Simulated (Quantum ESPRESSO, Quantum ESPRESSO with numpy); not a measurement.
```cif
data_si
_symmetry_space_group_name_H-M 'Fd-3m:1'
_symmetry_Int_Tables_number 227
_cell_length_a 5.4321
_cell_length_b 5.4321
_cell_length_c 5.4321
_cell_angle_alpha 90.000
_cell_angle_beta 90.000
_cell_angle_gamma 90.000
_cell_volume 160.29
loop_
_atom_site_label
_atom_site_type_symbol
_atom_site_symmetry_multiplicity
_atom_site_Wyckoff_symbol
_atom_site_fract_x
_atom_site_fract_y
_atom_site_fract_z
_atom_site_occupancy
Si1 Si 8 b 0.00000 0.00000 0.50000 1
_calc_subject 'Band extrema and thermoelectric coefficients of Si'
_calc_method 'DFT PBEsol, scalar-relativistic, plane waves, GBRV ultrasoft pseudopotentials'
_calc_program 'Quantum ESPRESSO 7.5 and Quantum ESPRESSO with numpy post-processing'
_calc_settings_of_one_run 'cutoff 40 Ry, 10×10×10 k-mesh, fixed occupations, SCF threshold 1.00e-11 Ry'
_calc_cost '8 runs, 33 s in all on 4 MPI ranks of Arm Neoverse V1, shared host (the runs of this entry)'
_calc_notes 'Semilocal functionals usually give gaps that are too small, and light masses that are too light along with them. Without spin–orbit coupling the valence top is threefold; the coupling would split off one band and change the heavy-hole masses.'
_calc_gap '0.466 eV, indirect'
_calc_valence_band_maximum 'Γ'
_calc_conduction_band_minimum 'Γ–X at 0.84'
_calc_electron_masses_m '0.189, 0.189, 0.941'
_calc_electron_valleys '6'
_calc_hole_masses_along_100_from_the_top_branch_down_m '0.26, 0.26, 0.166'
_calc_hole_masses_along_111_from_the_top_branch_down_m '0.656, 0.656, 0.0936'
_calc_seebeck_coefficient_at_300_k_n_type_1e19_cm_minus3_x_y_z '-315, -315, -315 µV/K'
_calc_seebeck_coefficient_at_300_k_p_type_1e19_cm_minus3_x_y_z '332, 332, 332 µV/K'
```

```cif
data_aln
_symmetry_space_group_name_H-M 'F-43m'
_symmetry_Int_Tables_number 216
_cell_length_a 4.3800
_cell_length_b 4.3800
_cell_length_c 4.3800
_cell_angle_alpha 90.000
_cell_angle_beta 90.000
_cell_angle_gamma 90.000
_cell_volume 84.03
loop_
_atom_site_label
_atom_site_type_symbol
_atom_site_symmetry_multiplicity
_atom_site_Wyckoff_symbol
_atom_site_fract_x
_atom_site_fract_y
_atom_site_fract_z
_atom_site_occupancy
Al1 Al 4 a 0.00000 0.00000 0.00000 1
N1 N 4 d 0.25000 0.25000 0.75000 1
_calc_subject 'AlN: band edges, effective masses and transport'
_calc_method 'DFT PBEsol, scalar-relativistic, plane waves, GBRV ultrasoft pseudopotentials'
_calc_program 'Quantum ESPRESSO 7.5 and Quantum ESPRESSO with numpy post-processing'
_calc_settings_of_one_run 'cutoff 45 Ry, 8×8×8 k-mesh, fixed occupations, SCF threshold 1.00e-11 Ry'
_calc_cost '6 runs, 17 s in all on 4 MPI ranks of Arm Neoverse V1, shared host (the runs of this entry)'
_calc_notes 'The structure was built from a prototype and need not be the compound’s stable phase. Semilocal functionals usually give gaps that are too small, and light masses that are too light along with them. Without spin–orbit coupling the valence top is threefold; the coupling would split off one band and change the heavy-hole masses.'
_calc_gap '3.177 eV, indirect'
_calc_valence_band_maximum 'Γ'
_calc_conduction_band_minimum 'X'
_calc_electron_masses_m '0.317, 0.317, 0.525'
_calc_electron_valleys '3'
_calc_hole_masses_along_100_from_the_top_branch_down_m '1.39, 1.39, 0.309'
_calc_hole_masses_along_111_from_the_top_branch_down_m '4.14, 4.14, 0.238'
_calc_seebeck_coefficient_at_300_k_n_type_1e19_cm_minus3_x_y_z '-267, -267, -267 µV/K'
_calc_seebeck_coefficient_at_300_k_p_type_1e19_cm_minus3_x_y_z '524, 524, 524 µV/K'
```

[Launcher and loader lines and one remark on files are left out of these logs.]

[Logs are printed without paths, hosts, clocks, repeated set-up lines and the standing remarks that a program may print on its own settings, such as how far it seeks lower states.]

[Hosts, paths, dates, database ids (printed as entryN), source tags and the programs' standing remarks are cut or masked in the printed files.]
